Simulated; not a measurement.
# TiIn2 (built on the sites of a database entry of HfB2), mode at q = (0, -0.5, 0) of 121.8i cm⁻¹, pattern of space group no. 51: energy from the parent against largest atomic shift, fitted and tested on a withheld row

System: TiIn2 (built on the sites of a database entry of HfB2), mode at q = (0, -0.5, 0) of 121.8i cm⁻¹, pattern of space group no. 51, 2 Ti and 4 In in the cell. Cell as run: a = 2.964, b = 4.861, c = 8.420 Å, angles 90.0, 90.0, 90.0°, 6 atoms. From the study “What TiIn2 (built on the sites of a database entry of HfB2) distorts into”.

Method: DFT PBEsol, scalar-relativistic, plane waves, PAW. Settings shared by all rows: cutoff 420 eV, Methfessel-Paxton occupations, smearing width 0.15 eV. Each path keeps the symmetry of its pattern, so a lower phase may lie along a pattern not tried. The starting cell was built on a prototype and not taken from a measurement, so the phase need not exist.

The table, with one value held back:

```tsv
largest atomic shift (Å)	energy from the parent (meV/atom)
0	0.00
0.04	-0.76
0.08	-2.77
0.14	-6.58
0.22	?
0.32	-5.39
0.45	18.90
```

**Question.** Fit the rows given and predict the energy from the parent at largest atomic shift = 0.22 Å.

**Law.** Measured from the parent, where it is zero, the energy is expanded in even powers of the amplitude, as for a mode whose two signs are alike. In symbols, E = c2 u² + c4 u⁴ + c6 u⁶, with energy from the parent in meV/atom.

**Fit.** Least squares on 5 rows gives c2 = -430.782, c4 = 4823.7 and c6 = -11039.5.

```tsv
largest atomic shift (Å)	computed	fit	computed − fit
0.04	-0.76	-0.677	-0.083
0.08	-2.77	-2.562	-0.208
0.14	-6.58	-6.673	0.093
0.32	-5.39	-5.385	-0.005
0.45	18.90	18.899	0.001
```

The quadratic term is negative, so the parent is unstable along this mode; the fit's minimum lies at u = 0.235 Å, 10.9 meV/atom down.

**Prediction.** At largest atomic shift = 0.22 Å the law predicts -10.802 meV/atom. The computed value is -9.53 meV/atom, 1.272 above the prediction (11.8 % of it). The row lies between fitted rows, so this is an interpolation. The miss is 12 times the rms residual of the fit, 0.108.

So the prediction fails: the law follows the fitted rows but not this one.

Measured cost of this study's runs, whether or not they are used above (PBEsol, TiIn2, cutoff 420 eV):

| run | atoms | k-mesh | q-mesh | hardware | runs | wall time |
| --- | --- | --- | --- | --- | --- | --- |
| SCF | 3 | 6×6×6 | – | 8 threads of Arm Neoverse N1, shared host | 1 | 3 s |
| cell relaxation | 3 | 6×6×6 | – | 8 threads of Arm Neoverse N1, overloaded host | 1 | 52 s |
| cell relaxation | 3 | 9×9×12 | – | 8 threads of Arm Neoverse N1, overloaded host | 1 | 34 s |
| cell relaxation | 3 | 10×10×12 | – | 8 threads of Arm Neoverse N1, overloaded host | 1 | 33 s |
| DFPT phonons | 3 | 10×10×12 | – | 8 threads of Arm Neoverse N1, overloaded host | 1 | 2.1 min |
| DFPT phonons | 3 | 10×10×12 | 2×2×4 | 8 threads of Arm Neoverse N1, shared host | 1 | 8.4 min |
| SCF | 6 | 10×6×4 | – | 8 threads of Arm Neoverse N1, overloaded host | 4 | 12 to 15 s each |
| SCF | 6 | 10×6×4 | – | 8 threads of Arm Neoverse N1, shared host | 3 | 9 to 9.7 s each |

[Logs are printed without paths, hosts, clocks, repeated set-up lines and the standing remarks that a program may print on its own settings, such as how far it seeks lower states.]

[Hosts, paths, dates, database ids (printed as entryN), source tags and the programs' standing remarks are cut or masked in the printed files.]
